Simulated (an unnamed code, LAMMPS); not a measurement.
# Gaps and forces of glassy 85GeO2-15Al2O3 (mol %) (86 atoms) up the ladder of functionals, part 2 of 4

Wanted: a ladder of functionals for glassy 85GeO2-15Al2O3 (mol %) (86 atoms) at one geometry.

unnamed code; Kohn-Sham DFT, PBE, PAW (set soft_2), plane waves.

The cell: 22 Ge, 8 Al and 56 O. The quench rate of 25 K/ps is orders of magnitude faster than experiment. The starting topology of bonds comes from the classical model. The Brillouin zone is sampled at Γ only, in a cell whose shortest periodic width is 11 Å.

So far. Step 3 (Plane-wave single point): The r.m.s. force component of 0.80 eV/Å and the pressure of 8.6 GPa set the scale for the differences below.

## 4. Functional HSE06

HSE06 mixes in a quarter of exact exchange at short range, which counters self-interaction, at a higher cost.

This step: Kohn-Sham DFT, HSE06, PAW (set soft_2), plane waves (unnamed code).

input.yaml

```yaml
crystal:
  lattice:
    - [10.61135, 0.0, 0.0]
    - [0.0, 10.61135, 0.0]
    - [0.0, 0.0, 10.61135]
  atoms:
    [... the 86 atom lines of step 3 ...]
kpoints:
  mp_grid: { grid: [1, 1, 1] }
hamiltonian:
  xc: hse06
scf:
  occupations: { method: fixed }
output:
  forces: true
  stress: true
  populations: true
  dos:
    method: { smearing: { sigma: 0.08 } }
    de: 0.1
    projected: { site_lists: { Al: [Al], Ge: [Ge], O: [O] } }
  eigenvalues: true
```

On the command line:

```sh
> dft run input.yaml --threads 4 --pin off --max-ram 8192MiB --backend cpu --events-out ev --progress --plain --runs-dir out
```

What it wrote:

```text
Warning: output.stress: scf.convergence.dr2_threshold = 1e-7 eV (the SCF's general default) is looser than the 1.6e-9 eV advised for a printed stress (1e-10 eV for each atom of the cell: 86, of which 16 are counted). What an SCF threshold leaves in a stress goes as its square root, and in the free energy as the threshold itself, and one threshold admits the most on a small cell: [...]
Warning: output.stress: scf.exx.energy_threshold = 1e-6 eV is looser than the 1.6e-7 eV advised for a stress under a hybrid functional (1e-8 eV for each atom of the cell: 86, of which 16 are counted). Every SCF of the exchange loop can meet its threshold on dr2 while the loop round them stops early: [...]
exact exchange: scf.exx.singularity resolves to wigner_seitz, which cuts the screened interaction at the faces of the exchange supercell's Wigner-Seitz cell, so that each pair interacts once, at the shortest of its separations (the periodic images that this leaves out come, [...]
[...]
davidson cushion auto → on  (no smearing: the cushion is to keep the highest requested band from converging to the state above it; pin scf.eigensolver.cushion to override)
Crystal: 86 atoms, lattice volume = 1194.846 Å³
Basis set: ecut = 420 eV, 23439 PW (Γ), exchange–correlation on 144×144×144 points (8 copies of the dense FFT grid, shifted against one another)
Bands: 420, of which v1, the nominal top of the filled ones, is band 334 counted from 1 (333 counted from 0)
Symmetry: 1 space group operations
[...]
k-points: 1
[...]
SCF iter   1: F=—  HF=-130573.930788 eV  |F-HF|=—  |Δ(HF+E_count)|=         —  Δρ=2.80e-3  dr2=9.31e-2  ethr=1.77e-3  ⟨swp⟩=10.0  Hψ=2022  notcnv=0
[...]
SCF iter   5: F=-130573.962751 eV  HF=-130573.962733 eV  |F-HF|=1.76e-5  |Δ(HF+E_count)|=   5.88e-4  Δρ=1.00e-4  dr2=7.17e-5  ethr=9.57e-8  ⟨swp⟩=4.0  Hψ=1196  notcnv=0
SCF 1 stopped early in 5 iterations: F = -130573.962751 eV  dr2 = 7.17e-5
[...]
Exchange kernel: α = 0.2500, screened, ω = 0.2079 Å⁻¹, Wigner–Seitz truncation, v(0) = 933.1386 eV·Å³, q-mesh 1×1×1, nearest image of the exchange supercell L = 10.61 Å, pair-density grid 54×54×54, without the augmentation charges, whose exchange is taken in its separable form (sized by the pseudopotential files, [...]
Frozen-core exchange: fock
SCF iter   1: F=—  HF=-130590.846440 eV  |F-HF|=—  |Δ(HF+E_count)|=         —  Δρ=1.04e-2  dr2=7.06e-1  ethr=1.07e-7  ⟨swp⟩=11.0  Hψ=2641  notcnv=0
[...]
SCF iter   6: F=—  HF=-130590.767585 eV  |F-HF|=—  |Δ(HF+E_count)|=   4.56e-4  Δρ=7.90e-5  dr2=1.21e-4  ethr=9.70e-9  ⟨swp⟩=2.0  Hψ=2148  notcnv=0
SCF iter   7: F=-130590.767561 eV  HF=-130590.767564 eV  |F-HF|=2.64e-6  |Δ(HF+E_count)|=   2.05e-5  Δρ=2.10e-5  dr2=5.93e-5  ethr=9.67e-9  ⟨swp⟩=3.0  Hψ=1108  notcnv=0
SCF 2 stopped early in 7 iterations: F = -130590.767561 eV  dr2 = 5.93e-5
  Residual-converged pass: ⟨swp⟩=3.0  Hψ=1167  notcnv=0  max |occ|·‖R‖ = 5.2e-6 eV (tolerance 6.7e-6 eV)  dr2=5.94e-5  dr2_onsite=5.62e-7  max |Δocc| = 0.0e0
hybrid outer 1: dexx = +2.966e-1 eV, tail = 1.12e-3 eV
[...]
Frozen-core exchange: fock
SCF iter   1: F=—  HF=-130590.768427 eV  |F-HF|=—  |Δ(HF+E_count)|=         —  Δρ=8.72e-5  dr2=7.87e-5  ethr=8.36e-7  ⟨swp⟩=6.0  Hψ=1023  notcnv=0
[...]
SCF iter   5: F=—  HF=-130590.768434 eV  |F-HF|=—  |Δ(HF+E_count)|=   6.16e-8  Δρ=1.91e-6  dr2=2.72e-8  ethr=1.11e-11  ⟨swp⟩=12.0  Hψ=1467  notcnv=0
SCF iter   6: F=-130590.768434 eV  HF=-130590.768434 eV  |F-HF|=2.10e-9  |Δ(HF+E_count)|=   9.49e-9  Δρ=5.29e-7  dr2=3.00e-9  ethr=6.77e-12 (applied; sched 3.84e-12)  ⟨swp⟩=3.0  Hψ=1227  notcnv=0
SCF 3 converged in 6 iterations: F = -130590.768434 eV  dr2 = 3.00e-9
[...]
hybrid outer 2: dexx = +8.025e-6 eV, tail = 1.28e-7 eV, Δε = 2.96e-3 eV (about 4.88e-5 eV left of the loop's levels), ΔF = 6.49e-3 eV/Å (tail 5.08e-4)
[...]
Frozen-core exchange: fock
SCF iter   1: F=—  HF=-130590.768433 eV  |F-HF|=—  |Δ(HF+E_count)|=         —  Δρ=1.32e-6  dr2=1.26e-8  ethr=9.55e-11  ⟨swp⟩=11.0  Hψ=1201  notcnv=0
[...]
SCF iter   2: F=-130590.768433 eV  HF=-130590.768433 eV  |F-HF|=4.66e-10  |Δ(HF+E_count)|=   3.46e-9  Δρ=3.57e-7  dr2=1.28e-9  ethr=3.06e-12 (applied; sched 1.76e-12)  ⟨swp⟩=3.0  Hψ=975  notcnv=0
SCF 4 converged in 2 iterations: F = -130590.768433 eV  dr2 = 1.28e-9
[...]
hybrid SCF converged: 3 outer / 15 inner (+5 warm-up), last move |dexx| = 4.43e-9 eV, tail = 2.85e-9 eV
Stability not checked: this state was not tested for a lower state beside it, because the functional holds exact exchange (a hybrid, or Hartree-Fock), whose exchange loop this test does not read (fock_operator; see scf.lower_state_search)
Free energy (F): -130590.768433 eV
Frozen-core exchange: fock
[...]
Internal energy: -130590.768433 eV  (E = F + TS)
E sigma→0 (E₀):  -130590.768433 eV
Fermi energy:    2.849429 eV
[...]
Σ components = -130590.768433   (vs F -130590.768433, Δ=0.00e0)
--- Forces (eV/Å), atoms counted from 1 ---
  atom   1  Ge    -0.35261309    -0.85017195    -1.28965141
  atom   2  Ge     1.65790497    -0.37448811    -0.43958397
  atom   3  Ge    -0.11604598     0.59851072     0.71032481
  atom   4  Ge    -0.78888728    -0.87685185    -0.45978533
[...]
atom  86  O     -0.32800975     0.71929721    -0.51564992
  max |Σ_I F_I| component: 9.64e-5 eV/Å
--- Stress (GPa, compression-positive) ---
        1.753877      -0.061095      -1.101432
       -0.061095       3.134947      -0.888097
       -1.101427      -0.888098       3.254102
  P = ⅓ Tr σ = 2.7143 GPa (27.143 kbar)
--- Band table (eV) ---
[...]
--- Löwdin populations: 86 sites ---
  site symbol       q [e]
     0     Ge     12.2962
     1     Ge     12.2584
     2     Ge     12.2686
[...]
85      O      6.8413
  spilling = 0.005717 (of n_electrons = 668.000000)
```

Run time: 6.3 min. Hardware: 4 threads of Arm Neoverse V2, shared host; peak memory 4.1 GiB; 24 min of CPU time.

The program notes that the exchange threshold is loose for the stress and the SCF threshold is loose for the stress.

Forces differ from the reference by 191 meV/Å r.m.s., 24 % of their size; the pressure by -5.9 GPa and the gap by +1.8 eV. It took 6.3 min and 20 cycles; the reference's time can't be set against it, since the two runs asked for unlike analyses.

The run gave:

```
free energy                                      : -130590.7684 eV
free energy per atom                             : -1518.4973 eV/atom
SCF cycles                                       : 20
pressure                                         : 2.714 GPa
r.m.s. force component                           : 0.7275 eV/Å
longest force                                    : 2.341 eV/Å
Fermi energy                                     : 2.849 eV
gap (highest filled to lowest empty level) : 3.836 eV
spilling of the projection                       : 0.005717
```

Length of the force by element and coordination:

```
element  coordination  atoms  mean length of the force (eV/Å)  spread  least   most
     Al           all      8                             1.07   0.224  0.783   1.52
     Al             3      1                            0.783       0  0.783  0.783
     Al             4      7                             1.11    0.21  0.821   1.52
     Ge           all     22                             1.49   0.477  0.496   2.34
      O           all     56                             1.07   0.390  0.450   2.16
      O             2     49                             1.05   0.341  0.450   1.90
      O             3      7                             1.28   0.598  0.479   2.16
```

Löwdin charges by element and coordination (they lack the spilled electrons, 0.044 e an atom on average):

| element | coordination | atoms | mean charge (e) | spread | least | most |
| --- | --- | --- | --- | --- | --- | --- |
| Al | all | 8 | 1.43 | 0.0296 | 1.39 | 1.50 |
| Al | 3 | 1 | 1.50 | 0 | 1.50 | 1.50 |
| Al | 4 | 7 | 1.42 | 0.015 | 1.39 | 1.44 |
| Ge | all | 22 | 1.74 | 0.0153 | 1.70 | 1.77 |
| O | all | 56 | -0.819 | 0.0357 | -0.939 | -0.749 |
| O | 2 | 49 | -0.819 | 0.0362 | -0.939 | -0.749 |
| O | 3 | 7 | -0.814 | 0.0313 | -0.853 | -0.77 |

Density of states as counts of states in windows of 1 eV (from the Fermi level), total and the larger projections:

```
from (eV)  to (eV)  total   O p  Ge p
      -14      -11    0.0   0.0   0.0
      -11      -10    5.9   3.5   0.1
      -10       -9   10.1   6.1   0.4
       -9       -8   13.3   8.5   0.9
       -8       -7   10.7   7.2   1.0
       -7       -6   18.4  13.6   2.5
       -6       -5   37.9  28.9   6.7
       -5       -4   30.0  24.2   3.5
       -4       -3   33.3  28.8   2.0
       -3       -2   61.4  56.7   1.7
       -2       -1   74.6  71.6   0.9
       -1        0   38.8  37.7   0.3
        0        1    1.5   1.4   0.0
        1        3    0.0   0.0   0.0
        3        4    2.0   0.1   0.2
        4        5    2.0   0.3   0.4
```

The curve was stored every 0.100 eV, coarse against its broadening of 0.08 eV, so these counts are rough.

With fixed occupations the program's Fermi level is the highest filled level; weight inside the gap is the broadening of levels at its edges.

Between -26 and -14 eV lie 140 more states.

The stored curve holds about 476 of the 668 electrons; the rest, give or take the few that broadening carries across the Fermi level, lie in deeper levels below its range.

The levels nearest the highest filled one (over half full), pooled over k-points and spins:

```csv
level less the highest filled one (eV),occupation
-0.615,2
-0.46,2
-0.421,2
-0.353,2
-0.174,2
0,2
3.84,0
4.83,0
5.66,0
5.84,0
5.99,0
6.05,0
```

## 5. Functional r2SCAN (500 eV)

The meta-GGA r2SCAN uses the kinetic energy density as well as the density and its gradient. Besides, the cutoff goes from 420 to 500 eV.

This step: Kohn-Sham DFT, r2SCAN, PAW (set soft_2), plane waves (unnamed code).

Changes to input.yaml since step 4:

```diff
@@ -10,3 +10,3 @@
 hamiltonian:
-  xc: hse06
+  xc: r2scan
 scf:
```

What it wrote:

```text
[...]
Crystal: 86 atoms, lattice volume = 1194.846 Å³
Basis set: ecut = 500 eV, 30551 PW (Γ), exchange–correlation on 320×320×320 points (64 copies of the dense FFT grid, shifted against one another)
Bands: 420, of which v1, the nominal top of the filled ones, is band 334 counted from 1 (333 counted from 0)
Symmetry: 1 space group operations
[...]
k-points: 1
[...]
SCF iter   1: F=—  HF=-130845.335021 eV  |F-HF|=—  |Δ(HF+E_count)|=         —  Δρ=9.18e-3  dr2=7.11e-1  dr2_τ=5.25e0  ethr=1.77e-3  ⟨swp⟩=5.0  Hψ=1404  notcnv=0  defer=84
[...]
SCF iter   8: F=—  HF=-130846.787689 eV  |F-HF|=—  |Δ(HF+E_count)|=   5.93e-7  Δρ=4.76e-6  dr2=2.72e-7  dr2_τ=2.14e-8  ethr=3.19e-10  ⟨swp⟩=2.0  Hψ=567  notcnv=0  defer=78
SCF iter   9: F=-130846.787689 eV  HF=-130846.787689 eV  |F-HF|=1.25e-9  |Δ(HF+E_count)|=   1.41e-7  Δρ=1.76e-6  dr2=3.43e-8  dr2_τ=3.46e-9  ethr=1.50e-11  ⟨swp⟩=14.0  Hψ=2148  notcnv=0
SCF 1 converged in 9 iterations: F = -130846.787689 eV  dr2 = 3.43e-8
[...]
SCF converged after 9 iterations
Free energy (F): -130846.787689 eV
[...]
Internal energy: -130846.787689 eV  (E = F + TS)
E sigma→0 (E₀):  -130846.787689 eV
Fermi energy:    3.658518 eV
[...]
Σ components = -130846.787689   (vs F -130846.787689, Δ=0.00e0)
--- Forces (eV/Å), atoms counted from 1 ---
  atom   1  Ge    -0.36846403    -0.77209968    -1.27045793
  atom   2  Ge     1.61705092    -0.32926220    -0.37975231
  atom   3  Ge    -0.08221056     0.59184352     0.68900909
  atom   4  Ge    -0.73256839    -0.86478198    -0.42088597
[...]
atom  86  O     -0.38560295     0.64037121    -0.53167384
  max |Σ_I F_I| component: 1.16e-4 eV/Å
--- Stress (GPa, compression-positive) ---
        1.870293      -0.041007      -1.028768
       -0.041010       3.160723      -0.887720
       -1.028745      -0.887724       3.207895
  P = ⅓ Tr σ = 2.7463 GPa (27.463 kbar)
--- Band table (eV) ---
[...]
--- Löwdin populations: 86 sites ---
  site symbol       q [e]
     0     Ge     12.3089
     1     Ge     12.2727
     2     Ge     12.2854
[...]
85      O      6.8421
  spilling = 0.005646 (of n_electrons = 668.000000)
```

It took 42 s on 4 threads; peak memory 3.4 GiB; 2.7 min of CPU time.

Forces differ from the reference by 156 meV/Å r.m.s., 19 % of their size; the pressure by -5.9 GPa and the gap by +0.58 eV. It took 42 s and 9 cycles; the reference's time can't be set against it, since the two runs asked for unlike analyses.

## 6. Functional LDA

LDA has no gradient correction and tends to overbind.

This step: Kohn-Sham DFT, LDA, PAW (set soft_2), plane waves (unnamed code).

Changes to input.yaml since step 5:

```diff
@@ -10,3 +10,3 @@
 hamiltonian:
-  xc: r2scan
+  xc: lda
 scf:
```

What it wrote:

```text
[...]
Crystal: 86 atoms, lattice volume = 1194.846 Å³
Basis set: ecut = 420 eV, 23439 PW (Γ)
Bands: 420, of which v1, the nominal top of the filled ones, is band 334 counted from 1 (333 counted from 0)
Symmetry: 1 space group operations
[...]
k-points: 1
[...]
SCF iter   1: F=—  HF=-127955.020037 eV  |F-HF|=—  |Δ(HF+E_count)|=         —  Δρ=1.45e-2  dr2=2.28e0  ethr=1.77e-3  ⟨swp⟩=5.0  Hψ=1401  notcnv=0  defer=84
[...]
SCF iter   9: F=—  HF=-127954.342816 eV  |F-HF|=—  |Δ(HF+E_count)|=   8.80e-8  Δρ=3.70e-6  dr2=1.71e-7  ethr=1.68e-10  ⟨swp⟩=2.0  Hψ=676  notcnv=0  defer=78
SCF iter  10: F=-127954.342816 eV  HF=-127954.342816 eV  |F-HF|=9.50e-9  |Δ(HF+E_count)|=   6.25e-8  Δρ=1.01e-6  dr2=1.68e-8  ethr=1.50e-11  ⟨swp⟩=13.0  Hψ=2012  notcnv=0
SCF 1 converged in 10 iterations: F = -127954.342816 eV  dr2 = 1.68e-8
[...]
SCF converged after 10 iterations
Free energy (F): -127954.342816 eV
[...]
Internal energy: -127954.342816 eV  (E = F + TS)
E sigma→0 (E₀):  -127954.342816 eV
Fermi energy:    3.696909 eV
[...]
Σ components = -127954.342816   (vs F -127954.342816, Δ=0.00e0)
--- Forces (eV/Å), atoms counted from 1 ---
  atom   1  Ge    -0.37426311    -0.71535062    -1.25823034
  atom   2  Ge     1.59403390    -0.27918955    -0.36398371
  atom   3  Ge    -0.05530864     0.55994926     0.69692338
  atom   4  Ge    -0.68355622    -0.82765480    -0.40004016
[...]
atom  86  O     -0.39014110     0.61925198    -0.50180017
  max |Σ_I F_I| component: 9.30e-5 eV/Å
--- Stress (GPa, compression-positive) ---
       -0.770825      -0.000971      -0.968965
       -0.000971       0.433630      -0.904522
       -0.968965      -0.904522       0.623309
  P = ⅓ Tr σ = 0.0954 GPa (0.954 kbar)
--- Band table (eV) ---
[...]
--- Löwdin populations: 86 sites ---
  site symbol       q [e]
     0     Ge     12.4440
     1     Ge     12.4018
     2     Ge     12.4146
[...]
85      O      6.7795
  spilling = 0.005636 (of n_electrons = 668.000000)
```

Run time: 19 s. Hardware: 4 threads; peak memory 1.5 GiB.

Forces differ from the reference by 193 meV/Å r.m.s., 24 % of their size; the pressure by -8.5 GPa and the gap by -0.12 eV.

## 7. Functional PBE0

PBE0 mixes in a quarter of exact exchange at all ranges.

This step: Kohn-Sham DFT, PBE0, PAW (set soft_2), plane waves (unnamed code).

Changes to input.yaml since step 6:

```diff
@@ -10,3 +10,3 @@
 hamiltonian:
-  xc: lda
+  xc: pbe0
 scf:
```

What it wrote:

```text
[...]
Crystal: 86 atoms, lattice volume = 1194.846 Å³
Basis set: ecut = 420 eV, 23439 PW (Γ), exchange–correlation on 144×144×144 points (8 copies of the dense FFT grid, shifted against one another)
Bands: 420, of which v1, the nominal top of the filled ones, is band 334 counted from 1 (333 counted from 0)
Symmetry: 1 space group operations
[...]
k-points: 1
[...]
SCF iter   1: F=—  HF=-130573.906732 eV  |F-HF|=—  |Δ(HF+E_count)|=         —  Δρ=2.80e-3  dr2=9.32e-2  ethr=1.77e-3  ⟨swp⟩=10.0  Hψ=2028  notcnv=0
[...]
SCF iter   5: F=-130573.938075 eV  HF=-130573.938057 eV  |F-HF|=1.82e-5  |Δ(HF+E_count)|=   5.90e-4  Δρ=1.01e-4  dr2=7.17e-5  ethr=9.58e-8  ⟨swp⟩=4.0  Hψ=1196  notcnv=0
SCF 1 stopped early in 5 iterations: F = -130573.938075 eV  dr2 = 7.17e-5
[...]
Frozen-core exchange: fock
SCF iter   1: F=—  HF=-130596.959292 eV  |F-HF|=—  |Δ(HF+E_count)|=         —  Δρ=9.84e-3  dr2=6.42e-1  ethr=1.07e-7  ⟨swp⟩=11.0  Hψ=2638  notcnv=0
[...]
iter 6 solved again at ethr=6.75e-9 eV; its pass at ethr=1.07e-7 eV (dr2=4.51e-5 eV) is discarded
SCF iter   6: F=-130596.995761 eV  HF=-130596.995798 eV  |F-HF|=3.71e-5  |Δ(HF+E_count)|=   5.44e-4  Δρ=6.84e-5  dr2=7.87e-5  ethr=6.75e-9  ⟨swp⟩=3.0  Hψ=2154  notcnv=0
SCF 2 stopped early in 6 iterations: F = -130596.995761 eV  dr2 = 7.87e-5
[...]
hybrid outer 1: dexx = +3.781e-1 eV, tail = 1.31e-3 eV
Frozen-core exchange: fock
SCF iter   1: F=—  HF=-130596.997012 eV  |F-HF|=—  |Δ(HF+E_count)|=         —  Δρ=8.68e-5  dr2=6.88e-5  ethr=9.77e-7  ⟨swp⟩=6.0  Hψ=1020  notcnv=0
[...]
SCF iter   5: F=—  HF=-130596.997028 eV  |F-HF|=—  |Δ(HF+E_count)|=   2.12e-7  Δρ=2.22e-6  dr2=4.21e-8  ethr=1.53e-11  ⟨swp⟩=12.0  Hψ=1427  notcnv=0
SCF iter   6: F=-130596.997028 eV  HF=-130596.997028 eV  |F-HF|=3.93e-9  |Δ(HF+E_count)|=   1.01e-8  Δρ=6.60e-7  dr2=6.14e-9  ethr=5.37e-12  ⟨swp⟩=4.0  Hψ=1137  notcnv=0
SCF 3 converged in 6 iterations: F = -130596.997028 eV  dr2 = 6.14e-9
[...]
Frozen-core exchange: fock
SCF iter   1: F=—  HF=-130596.997028 eV  |F-HF|=—  |Δ(HF+E_count)|=         —  Δρ=1.54e-6  dr2=1.89e-8  ethr=1.16e-10  ⟨swp⟩=11.0  Hψ=1168  notcnv=0
[...]
SCF iter   2: F=-130596.997028 eV  HF=-130596.997028 eV  |F-HF|=1.05e-9  |Δ(HF+E_count)|=   4.42e-9  Δρ=4.78e-7  dr2=2.86e-9  ethr=6.80e-12 (applied; sched 2.25e-12)  ⟨swp⟩=3.0  Hψ=1213  notcnv=0
SCF 4 converged in 2 iterations: F = -130596.997028 eV  dr2 = 2.86e-9
[...]
Free energy (F): -130596.997029 eV
Frozen-core exchange: fock
[...]
Internal energy: -130596.997029 eV  (E = F + TS)
E sigma→0 (E₀):  -130596.997029 eV
Fermi energy:    2.440939 eV
[...]
Σ components = -130596.997029   (vs F -130596.997029, Δ=0.00e0)
--- Forces (eV/Å), atoms counted from 1 ---
  atom   1  Ge    -0.34905761    -0.85677103    -1.29158618
  atom   2  Ge     1.65375244    -0.37367303    -0.43877344
  atom   3  Ge    -0.11715691     0.59599801     0.71291863
  atom   4  Ge    -0.78861966    -0.87937342    -0.46182811
[...]
atom  86  O     -0.32821179     0.72061283    -0.51584324
  max |Σ_I F_I| component: 2.36e-4 eV/Å
--- Stress (GPa, compression-positive) ---
        1.679359      -0.063813      -1.102503
       -0.063811       3.054067      -0.889898
       -1.102494      -0.889901       3.177433
  P = ⅓ Tr σ = 2.6370 GPa (26.370 kbar)
--- Band table (eV) ---
[...]
--- Löwdin populations: 86 sites ---
  site symbol       q [e]
     0     Ge     12.2966
     1     Ge     12.2590
     2     Ge     12.2691
[...]
85      O      6.8411
  spilling = 0.005710 (of n_electrons = 668.000000)
```

It took 6.6 min on 4 threads; peak memory 4.1 GiB; 25 min of CPU time.

Forces differ from the reference by 191 meV/Å r.m.s., 24 % of their size; the pressure by -6.0 GPa and the gap by +2.5 eV. It took 6.6 min and 19 cycles; the reference's time can't be set against it, since the two runs asked for unlike analyses.

[end of part 2 of 4]

[Logs are printed without paths, hosts, clocks, repeated set-up lines and the standing remarks that a program may print on its own settings, such as how far it seeks lower states.]

[Hosts, paths, dates, database ids (printed as entryN), source tags and the programs' standing remarks are cut or masked in the printed files.]
